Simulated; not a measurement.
## Simulated STM of Nb(111)

Aim: Tersoff-Hamann images and vacuum spectra of Nb(111).

Program: an electronic-structure code. Level of theory: plane-wave DFT, r2SCAN, built-in PAW, in the first sound run; inputs show where later runs differ. Results are calculated unless marked as measured.

## (1) The structure

The cell holds 10 atoms: 10 Nb. Cell: a = 4.667 Å, b = 4.667 Å, c = 25.574 Å, α = 90.0°, β = 90.0°, γ = 120.0°. Vacuum lies along c.

## (2) Relaxing the slab

The structure is relaxed first, because levels and dipoles at a surface follow the positions of the outer atoms.

input.yaml

```yaml
crystal:
  lattice:
    - [4.66690476, 0.0, 0.0]
    - [-2.33345238, 4.04165808, 0.0]
    - [0.0, 0.0, 25.5736514975]
  atoms:
    - { symbol: Nb, position: [0.0, 0.0, 0.3323733414] }
    - { symbol: Nb, position: [0.66666667, 0.33333333, 0.36962371] }
    - { symbol: Nb, position: [0.33333333, 0.66666667, 0.4068740786] }
    - { symbol: Nb, position: [0.0, 0.0, 0.4441244471] }
    - { symbol: Nb, position: [0.66666667, 0.33333333, 0.4813748157] }
    - { symbol: Nb, position: [0.33333333, 0.66666667, 0.5186251843] }
    - { symbol: Nb, position: [0.0, 0.0, 0.5558755529] }
    - { symbol: Nb, position: [0.66666667, 0.33333333, 0.5931259214] }
    - { symbol: Nb, position: [0.33333333, 0.66666667, 0.63037629] }
    - { symbol: Nb, position: [0.0, 0.0, 0.6676266586] }
kpoints:
  mp_grid: { grid: [7, 7, 1] }
hamiltonian:
  xc: r2scan
scf:
  occupations: { method: fermi_dirac, width: 0.1 }
  convergence: { dr2_threshold: 1.0e-08 }
efield:
  axis: 3
  dipole_correction: true
  ramp_position: 0.97
  ramp_width: 0.06
relax:
  f_tol: 0.015
  max_steps: 90
  constraints: [{ sites: [0, 1, 2] }]
output:
  write_potential: true
  write_density: true
  volumetric_format: npy
```

On the command line:

```
> dft run input.yaml --threads 4 --pin off --max-ram 6144MiB --backend cpu --events-out ev --progress --plain --runs-dir out
```

Numbers of over 12 decimals in the logs are rounded to 6 here.

What it wrote:

```text
Engine: dft, aarch64-unknown-linux-gnu
Pseudopotentials: kind: paw
Pseudopotential: Nb, paw, valence charge 13, recommended cutoff 500 eV (meta_gga), Nb.paw
Functional definition: r2SCAN
  parameter k0 = 0.174
  parameter k1 = 0.065
  parameter a1 = 4.9479
  exchange = r2scan_x(k0 = k0, k1 = k1, a1 = a1)
  correlation = r2scan_c
Crystal: 10 atoms, lattice volume = 482.371 Å³
Basis set: ecut = 500 eV, 12339 PW (Γ), exchange–correlation on 144×144×768 points (64 copies of the dense FFT grid, shifted against one another)
Bands: 78, of which v1, the nominal top of the filled ones, is band 65 counted from 1 (64 counted from 0)
Symmetry: 6 space group operations
k-points: 8 of 49 (time reversal used)
Non-local potential: Nb, projectors of the file, l = 0: 3, l = 1: 2, l = 2: 2, l = 3: 1
PAW form: soft (Blöchl's): semilocal exchange-correlation on the pseudo side does not see the compensation charge
PAW frozen core: Nb, regenerated for the run's functional (the file was generated under x = pbe(κ = 0.804, μ = 0.219515), c = pbe(β = 0.066725))
PAW one-centre angular grid: Nb, 590 points (default); XC on 160 Gauss nodes
Initial density: superposition of atomic densities (neutral atoms: chi_scale 0, normalization atom), corrected by the library's trained network
Initial wavefunctions: pseudopotential atomic-orbital guess
Functional: x = r2scan, c = r2scan; τ floored in thin density (d = 2e-4 eV/Å³)
SCF iter   1: F=—  HF=-45629.889924 eV  |F-HF|=—  |Δ(HF+E_count)|=         —  Δρ=9.36e-3  dr2=4.73e0  dr2_τ=1.71e-1  ethr=1.77e-3  p=0.000 e·Å  D=4.61e-14 V/Å  ΔV_dip=-0.00 eV  dr2_dipole=1.20e-8  V_vac-E_F(+/−)=3.78/3.78 eV  ⟨swp⟩=9.6  Hψ=3067  notcnv=0
efield: sawtooth ramp at fractional position 0.9700 (set: `efield.ramp_position`, or a place that a band, a saddle search or an elastic batch's reference lends), width 0.0600; the density the first Hamiltonian is built on has a dipole p = 0.000 e·Å; the dipole correction subtracts the counter field D = 4.61e-14 V/Å, which shifts the + side's vacuum level by -0.00 eV against the − side's; the planar-averaged density in the ramp window peaks in size at 3.4e-5 e/Å³
preconditioner: auto → LDOS  [metal: Δε(μ)=0.032 eV  Ē_g=3.191 eV  σ=0.100 eV  W_gap=0.08  n_scr=94 (ndim 8)  ℏωp=12.0 eV  f_vac=0.537  D(μ)=14.13/eV (n_scr^D=96)  β→1.0]
SCF iter   2: F=—  HF=-45629.754967 eV  |F-HF|=—  |Δ(HF+E_count)|=   1.35e-1  Δρ=3.49e-3  dr2=4.38e-1  dr2_τ=4.42e-2  ethr=1.77e-3  p=0.000 e·Å  D=1.13e-6 V/Å  ΔV_dip=-0.00 eV  dr2_dipole=6.79e-9  V_vac-E_F(+/−)=3.27/3.27 eV  ⟨swp⟩=3.1  Hψ=813  notcnv=0
SCF iter   3: F=—  HF=-45629.766104 eV  |F-HF|=—  |Δ(HF+E_count)|=   1.11e-2  Δρ=9.74e-4  dr2=2.36e-2  dr2_τ=7.53e-4  ethr=3.37e-4  p=0.000 e·Å  D=1.90e-6 V/Å  ΔV_dip=-0.00 eV  dr2_dipole=5.50e-11  V_vac-E_F(+/−)=3.40/3.40 eV  ⟨swp⟩=2.4  Hψ=724  notcnv=0
SCF iter   4: F=—  HF=-45629.767143 eV  |F-HF|=—  |Δ(HF+E_count)|=   1.04e-3  Δρ=3.42e-4  dr2=9.74e-4  dr2_τ=1.08e-4  ethr=1.82e-5  p=0.000 e·Å  D=4.04e-7 V/Å  ΔV_dip=-0.00 eV  dr2_dipole=1.28e-9  V_vac-E_F(+/−)=3.37/3.37 eV  ⟨swp⟩=2.0  Hψ=825  notcnv=0
SCF iter   5: F=—  HF=-45629.767204 eV  |F-HF|=—  |Δ(HF+E_count)|=   6.09e-5  Δρ=1.00e-4  dr2=7.34e-5  dr2_τ=7.52e-6  ethr=7.49e-7  p=0.000 e·Å  D=5.70e-7 V/Å  ΔV_dip=-0.00 eV  dr2_dipole=1.81e-11  V_vac-E_F(+/−)=3.37/3.37 eV  ⟨swp⟩=2.1  Hψ=860  notcnv=0
SCF iter   6: F=—  HF=-45629.767244 eV  |F-HF|=—  |Δ(HF+E_count)|=   4.02e-5  Δρ=4.74e-5  dr2=2.40e-5  dr2_τ=1.88e-6  ethr=5.65e-8  p=-0.000 e·Å  D=-7.44e-8 V/Å  ΔV_dip=0.00 eV  dr2_dipole=1.76e-10  V_vac-E_F(+/−)=3.37/3.37 eV  ⟨swp⟩=2.1  Hψ=1104  notcnv=0
SCF iter   7: F=—  HF=-45629.767241 eV  |F-HF|=—  |Δ(HF+E_count)|=   2.81e-6  Δρ=1.30e-5  dr2=1.72e-6  dr2_τ=9.17e-8  ethr=1.85e-8  p=0.000 e·Å  D=7.28e-8 V/Å  ΔV_dip=-0.00 eV  dr2_dipole=8.91e-13  V_vac-E_F(+/−)=3.37/3.37 eV  ⟨swp⟩=2.0  Hψ=837  notcnv=0
SCF iter   8: F=—  HF=-45629.767300 eV  |F-HF|=—  |Δ(HF+E_count)|=   5.88e-5  Δρ=4.63e-6  dr2=2.81e-7  dr2_τ=2.53e-8  ethr=1.32e-9  p=-0.000 e·Å  D=-3.78e-8 V/Å  ΔV_dip=0.00 eV  dr2_dipole=3.89e-12  V_vac-E_F(+/−)=3.37/3.37 eV  ⟨swp⟩=3.9  Hψ=1376  notcnv=0
SCF iter   9: F=—  HF=-45629.767300 eV  |F-HF|=—  |Δ(HF+E_count)|=   2.11e-8  Δρ=1.53e-6  dr2=3.87e-8  dr2_τ=1.13e-9  ethr=2.16e-10  p=-0.000 e·Å  D=-8.80e-10 V/Å  ΔV_dip=0.00 eV  dr2_dipole=1.03e-15  V_vac-E_F(+/−)=3.37/3.37 eV  ⟨swp⟩=2.2  Hψ=903  notcnv=0
SCF iter  10: F=-45629.767300 eV  HF=-45629.767300 eV  |F-HF|=1.03e-9  |Δ(HF+E_count)|=   1.19e-8  Δρ=3.85e-7  dr2=2.76e-9  dr2_τ=9.41e-11  ethr=7.69e-12  p=-0.000 e·Å  D=-5.20e-9 V/Å  ΔV_dip=0.00 eV  dr2_dipole=1.43e-13  V_vac-E_F(+/−)=3.37/3.37 eV  ⟨swp⟩=9.8  Hψ=4346  notcnv=0
SCF 1 converged in 10 iterations: F = -45629.767300 eV  dr2 = 2.76e-9
  greatest PAW one-centre occupation: 1.000 electrons in one spin orbital (limit 2), on the Nb atom at site 4 (counted from 0), in its partial waves of l = 0
relax step   1: F+E_penalty+E_count = -45629.76729988 eV  Δ(F+E_penalty+E_count) = +0.000e0 eV  max|allowed force component| = 1.767e0 eV/Å  Δτ_max = 0.0000 Å  (10 SCF iters, accepted)
Initial density: handed on by an earlier stage of this run
Initial wavefunctions: those handed on with the density
iter 1 solved again at ethr=1.03e-3 eV; its pass at ethr=3.10e-3 eV (dr2=1.33e0 eV) is discarded
SCF iter   1: F=—  HF=-45629.173551 eV  |F-HF|=—  |Δ(HF+E_count)|=         —  Δρ=9.09e-3  dr2=1.47e0  dr2_τ=5.02e0  ethr=1.03e-3  p=0.000 e·Å  D=8.66e-8 V/Å  ΔV_dip=-0.00 eV  dr2_dipole=1.34e-2  V_vac-E_F(+/−)=3.39/3.39 eV  ⟨swp⟩=1.4  Hψ=2320  notcnv=0
efield: sawtooth ramp at fractional position 0.9700 (set: `efield.ramp_position`, or a place that a band, a saddle search or an elastic batch's reference lends), width 0.0600; the density the first Hamiltonian is built on has a dipole p = 0.000 e·Å; the dipole correction subtracts the counter field D = 8.66e-8 V/Å, which shifts the + side's vacuum level by -0.00 eV against the − side's; the planar-averaged density in the ramp window peaks in size at 5.7e-7 e/Å³
preconditioner: auto → LDOS  [metal: Δε(μ)=0.011 eV  Ē_g=3.190 eV  σ=0.100 eV  W_gap=0.03  n_scr=94 (ndim 8)  ℏωp=12.0 eV  f_vac=0.543  D(μ)=15.60/eV (n_scr^D=108)  β→1.0]
SCF iter   2: F=—  HF=-45630.124338 eV  |F-HF|=—  |Δ(HF+E_count)|=   9.51e-1  Δρ=4.20e-3  dr2=2.34e-1  dr2_τ=2.37e-2  ethr=1.03e-3  p=-0.003 e·Å  D=-1.16e-3 V/Å  ΔV_dip=0.03 eV  dr2_dipole=7.55e-2  V_vac-E_F(+/−)=3.47/3.45 eV  ⟨swp⟩=3.0  Hψ=1261  notcnv=0
[...]
SCF iter   2: F=—  HF=-45630.187134 eV  |F-HF|=—  |Δ(HF+E_count)|=   1.76e-2  Δρ=4.14e-4  dr2=1.76e-3  dr2_τ=2.25e-4  ethr=2.56e-5  p=-0.036 e·Å  D=-1.35e-2 V/Å  ΔV_dip=0.34 eV  dr2_dipole=1.84e-5  V_vac-E_F(+/−)=3.78/3.44 eV  ⟨swp⟩=2.8  Hψ=1134  notcnv=0
SCF iter   3: F=—  HF=-45630.187220 eV  |F-HF|=—  |Δ(HF+E_count)|=   8.65e-5  Δρ=1.95e-4  dr2=6.04e-4  dr2_τ=4.06e-5  ethr=1.35e-6  p=-0.037 e·Å  D=-1.38e-2 V/Å  ΔV_dip=0.35 eV  dr2_dipole=7.58e-5  V_vac-E_F(+/−)=3.79/3.44 eV  ⟨swp⟩=2.8  Hψ=1261  notcnv=0
SCF iter   4: F=—  HF=-45630.187147 eV  |F-HF|=—  |Δ(HF+E_count)|=   7.27e-5  Δρ=4.62e-5  dr2=2.83e-5  dr2_τ=1.57e-6  ethr=4.65e-7  p=-0.037 e·Å  D=-1.37e-2 V/Å  ΔV_dip=0.35 eV  dr2_dipole=5.55e-7  V_vac-E_F(+/−)=3.79/3.44 eV  ⟨swp⟩=2.4  Hψ=1052  notcnv=0
SCF iter   5: F=—  HF=-45630.187156 eV  |F-HF|=—  |Δ(HF+E_count)|=   8.93e-6  Δρ=1.63e-5  dr2=1.94e-6  dr2_τ=1.22e-7  ethr=2.18e-8  p=-0.037 e·Å  D=-1.37e-2 V/Å  ΔV_dip=0.35 eV  dr2_dipole=7.96e-9  V_vac-E_F(+/−)=3.79/3.44 eV  ⟨swp⟩=2.0  Hψ=867  notcnv=0
SCF iter   6: F=—  HF=-45630.187215 eV  |F-HF|=—  |Δ(HF+E_count)|=   5.85e-5  Δρ=5.87e-6  dr2=4.80e-7  dr2_τ=1.61e-8  ethr=1.49e-9  p=-0.037 e·Å  D=-1.38e-2 V/Å  ΔV_dip=0.35 eV  dr2_dipole=6.67e-8  V_vac-E_F(+/−)=3.79/3.44 eV  ⟨swp⟩=2.5  Hψ=975  notcnv=0
SCF iter   7: F=—  HF=-45630.187215 eV  |F-HF|=—  |Δ(HF+E_count)|=   7.67e-8  Δρ=1.54e-6  dr2=2.33e-8  dr2_τ=2.29e-9  ethr=3.69e-10  p=-0.037 e·Å  D=-1.38e-2 V/Å  ΔV_dip=0.35 eV  dr2_dipole=4.91e-9  V_vac-E_F(+/−)=3.79/3.44 eV  ⟨swp⟩=2.0  Hψ=813  notcnv=0
SCF iter   8: F=-45630.187215 eV  HF=-45630.187215 eV  |F-HF|=8.73e-11  |Δ(HF+E_count)|=   1.40e-8  Δρ=5.98e-7  dr2=3.82e-9  dr2_τ=2.93e-10  ethr=7.69e-12  p=-0.037 e·Å  D=-1.38e-2 V/Å  ΔV_dip=0.35 eV  dr2_dipole=3.09e-11  V_vac-E_F(+/−)=3.79/3.44 eV  ⟨swp⟩=10.1  Hψ=4442  notcnv=0
SCF 5 converged in 8 iterations: F = -45630.187215 eV  dr2 = 3.82e-9
relax step   5: F+E_penalty+E_count = -45630.18721481 eV  Δ(F+E_penalty+E_count) = -9.294e-4 eV  max|allowed force component| = 1.445e-2 eV/Å  Δτ_max = 0.0158 Å  (8 SCF iters, accepted)
NSCF: frozen V_eff on 8 k-points
the band table was solved once a step of the walk had ended and its energy, with any forces and stress, was formed, with the checks that follow a solve (2970 applications of the Hamiltonian). They found nothing against the state; the energy, forces and stress were not computed again (output.eigenvalues in the input reference)
iter 1 solved again at ethr=2.96e-12 eV; its pass at ethr=3.10e-3 eV (dr2=3.84e-9 eV) is discarded
SCF iter   1: F=—  HF=-45630.187215 eV  |F-HF|=—  |Δ(HF+E_count)|=         —  Δρ=5.98e-7  dr2=3.82e-9  dr2_τ=2.93e-10  ethr=2.96e-12  p=-0.037 e·Å  D=-1.38e-2 V/Å  ΔV_dip=0.35 eV  dr2_dipole=3.09e-11  V_vac-E_F(+/−)=3.79/3.44 eV  ⟨swp⟩=2.5  Hψ=2925  notcnv=0
efield: sawtooth ramp at fractional position 0.9700 (kept from the solve that this one continues, or follows in the run), width 0.0600; the density the first Hamiltonian is built on has a dipole p = -0.037 e·Å; the dipole correction subtracts the counter field D = -1.38e-2 V/Å, which shifts the + side's vacuum level by +0.35 eV against the − side's; the planar-averaged density in the ramp window peaks in size at 4.5e-7 e/Å³
preconditioner: auto → LDOS  [metal: Δε(μ)=0.042 eV  Ē_g=3.245 eV  σ=0.100 eV  W_gap=0.10  n_scr=94 (ndim 8)  ℏωp=12.0 eV  f_vac=0.549  D(μ)=13.75/eV (n_scr^D=96)  β→1.0]
SCF iter   2: F=-45630.187215 eV  HF=-45630.187215 eV  |F-HF|=4.58e-10  |Δ(HF+E_count)|=   1.54e-9  Δρ=3.57e-7  dr2=1.11e-9  dr2_τ=9.98e-11  ethr=2.94e-12  p=-0.037 e·Å  D=-1.38e-2 V/Å  ΔV_dip=0.35 eV  dr2_dipole=9.47e-12  V_vac-E_F(+/−)=3.79/3.44 eV  ⟨swp⟩=8.9  Hψ=3955  notcnv=0
SCF 6 converged in 2 iterations: F = -45630.187215 eV  dr2 = 1.11e-9
NSCF: frozen V_eff on 8 k-points
the band table was solved once a step of the walk had ended and its energy, with any forces and stress, was formed, with the checks that follow a solve (2736 applications of the Hamiltonian). They found nothing against the state; the energy, forces and stress were not computed again (output.eigenvalues in the input reference)
WARN: The output density's exchange-correlation potential varies sharply where the density is thin. Do not read a vacuum level from v_tot or v_xc, or from such a field of the output density. On a cell that repeats whose density bears no net charge and no dipole along the vacuum's axis use v_es (v_loc + v_h of the components); under efield.dipole_correction with no amplitude use v_es + v_field, which holds any externa [...]
SCF converged after 2 iterations
Free energy (F): -45630.187215 eV
Harris-Foulkes:  -45630.187215 eV  (|F-HF|=4.58e-10)
Internal energy: -45629.740049 eV  (E = F + TS)
E sigma→0 (E₀):  -45629.963632 eV
Entropy (-TS):   -0.447165 eV (-44.717 meV/atom)
Fermi energy:    4.463413 eV
Dipole field:    D = -0.013779 V/Å  (p = -0.036732 e·Å, saw-weighted, corrected)
Work function:   Φ+ = 3.7914 eV   Φ− = 3.4390 eV
Levels:          The Fermi level and band energies are counted from a zero that moves with the ramp; work functions are not
--- Per-component energies (eV) ---
  E_band       = -2517.509272
  E_kinetic    = 3935.344903
  E_local      = -147429.820136  (includes V_loc(G=0)·N_el)
  E_nonlocal   = 1203.077364
  E_hartree    = 71534.350813
  E_xc         = -1689.619575
  E_vxc        = -2358.662118  (∫ρ·V_xc dr)
  E_paw        = -30904.574005  (= ΣΔE_a)
  E_vpaw       = -1085.659327  (= ΣTr[D̂ρ^β])
  E_aug_tail   = 0.000041  (compensation charges beyond the density's cutoff)
  E_vtau       = 149.694299  (kinetic-family band-sum trace: ∫τ·v_τ [+ j·A + Jᵃ·Aᵃ] dr)
  E_efield     = 0.000253  (sawtooth field / dipole correction)
  E_vefield    = -0.181411  (∫n·V_field dr)
  E_ewald      = 57723.424600
  E_core_change = -1.924307  (= ΣΔE_core)
  E_smearing   = -0.447165  (= −TS)
  E_closure    = 0.000000  (closes the sum)
  Σ components = -45630.187215   (vs F -45630.187215, Δ=0.00e0)
--- Forces (eV/Å), atoms counted from 1 ---
  atom   1  Nb     0.00000000     0.00000000     1.35239782
  atom   2  Nb     0.00000000     0.00000000     0.13122261
  atom   3  Nb    -0.00000000     0.00000000    -1.46777204
  atom   4  Nb     0.00000000     0.00000000     0.00294244
  atom   5  Nb     0.00000000    -0.00000000    -0.01443853
  atom   6  Nb     0.00000000     0.00000000    -0.01215873
  atom   7  Nb     0.00000000     0.00000000     0.00750386
  atom   8  Nb     0.00000000     0.00000000     0.00814982
  atom   9  Nb     0.00000000     0.00000000    -0.00921326
  atom  10  Nb     0.00000000     0.00000000     0.00134222
  max |Σ_I F_I| component: 2.38e-5 eV/Å
--- Band table (eV; the first three rows and the last of 8) ---
  k-point 0: bands = [... 61 lower, 3.7340, 4.0074, 4.0074, 4.3040, 4.3290, 4.3290, 4.7397, 4.7397, ... 9 higher]
  k-point 1: bands = [... 61 lower, 4.0459, 4.0863, 4.1654, 4.3065, 4.4756, 4.6456, 4.7578, 4.8127, ... 9 higher]
  k-point 2: bands = [... 61 lower, 4.1387, 4.1935, 4.3537, 4.5280, 4.5370, 5.0588, 5.1249, 5.1596, ... 9 higher]
  k-point 7: bands = [... 61 lower, 4.0639, 4.1710, 4.2487, 4.3574, 4.4755, 4.6925, 4.8900, 5.0706, ... 9 higher]
--- Relaxed structure (5 steps of the walk, 5 accepted, 0 SCFs on fresh bases) ---
  F+E_penalty+E_count = -45630.18721481 eV   max|allowed force component| = 1.445e-2 eV/Å
  atoms:
    - { symbol: Nb, position: [0.0, 0.0, 0.332373] }
    - { symbol: Nb, position: [0.666667, 0.333333, 0.369624] }
    - { symbol: Nb, position: [0.333333, 0.666667, 0.406874] }
    - { symbol: Nb, position: [0, 0, 0.439118] }
    - { symbol: Nb, position: [0.666667, 0.333333, 0.478245] }
    - { symbol: Nb, position: [0.333333, 0.666667, 0.515780] }
    - { symbol: Nb, position: [0, 0.0, 0.550848] }
    - { symbol: Nb, position: [0.666667, 0.333333, 0.592439] }
    - { symbol: Nb, position: [0.333333, 0.666667, 0.623262] }
    - { symbol: Nb, position: [0, 0.0, 0.651725] }
```

Wall time 1.9 min (4 threads of Arm Neoverse V1, shared host); peak memory 2 GiB; 7.3 min of CPU time.

The steps of the relaxation:

```
step  energy less that of the first step (eV)  largest force component (eV/Å)
   1                                   0.0000                          1.7675
   2                                  -0.3466                          0.4030
   3                                  -0.4115                          0.1598
   4                                  -0.4190                          0.1133
   5                                  -0.4199                          0.0144
```

The run keeps the 6 symmetry operations that it works with, so distortions that break them were not tested.

The atoms that moved most (Å):

```
atom     dx     dy      dz  length
Nb10  0.000  0.000  -0.407   0.407
 Nb9  0.000  0.000  -0.182   0.182
 Nb7  0.000  0.000  -0.129   0.129
 Nb4  0.000  0.000  -0.128   0.128
 Nb5  0.000  0.000  -0.080   0.080
 Nb6  0.000  0.000  -0.073   0.073
 Nb8  0.000  0.000  -0.018   0.018
```

The relaxed structure:

```cif
data_structure
_symmetry_space_group_name_H-M 'P 1'
_symmetry_Int_Tables_number 1
_cell_length_a 4.6669
_cell_length_b 4.6669
_cell_length_c 25.5737
_cell_angle_alpha 90.000
_cell_angle_beta 90.000
_cell_angle_gamma 120.000
_cell_volume 482.37
loop_
_atom_site_label
_atom_site_type_symbol
_atom_site_fract_x
_atom_site_fract_y
_atom_site_fract_z
_atom_site_occupancy
Nb1 Nb 0.00000 0.00000 0.33237 1
Nb2 Nb 0.66667 0.33333 0.36962 1
Nb3 Nb 0.33333 0.66667 0.40687 1
Nb4 Nb 0.00000 0.00000 0.43912 1
Nb5 Nb 0.66667 0.33333 0.47824 1
Nb6 Nb 0.33333 0.66667 0.51578 1
Nb7 Nb 0.00000 0.00000 0.55085 1
Nb8 Nb 0.66667 0.33333 0.59244 1
Nb9 Nb 0.33333 0.66667 0.62326 1
Nb10 Nb 0.00000 0.00000 0.65173 1
```

Numbers from this step:

```yaml
energy_at_zero_smearing: -45629.9636 eV
work_function_upper_face: 3.791 eV
work_function_lower_face: 3.439 eV
dipole_along_the_normal: -0.03673 e·Å
step_between_the_vacuum_levels: 0.3524 eV
```

The relaxation took 5 steps and lowered the energy by 0.42 eV; the largest force on the free atoms ends at 0.014 eV/Å.

The work function of the upper face is 3.79 eV.

(Part 1 of 3 ends here.)

[Logs are printed without paths, hosts, clocks, repeated set-up lines and the standing remarks that a program may print on its own settings, such as how far it seeks lower states.]

[Hosts, paths, dates, database ids (printed as entryN), source tags and the programs' standing remarks are cut or masked in the printed files.]
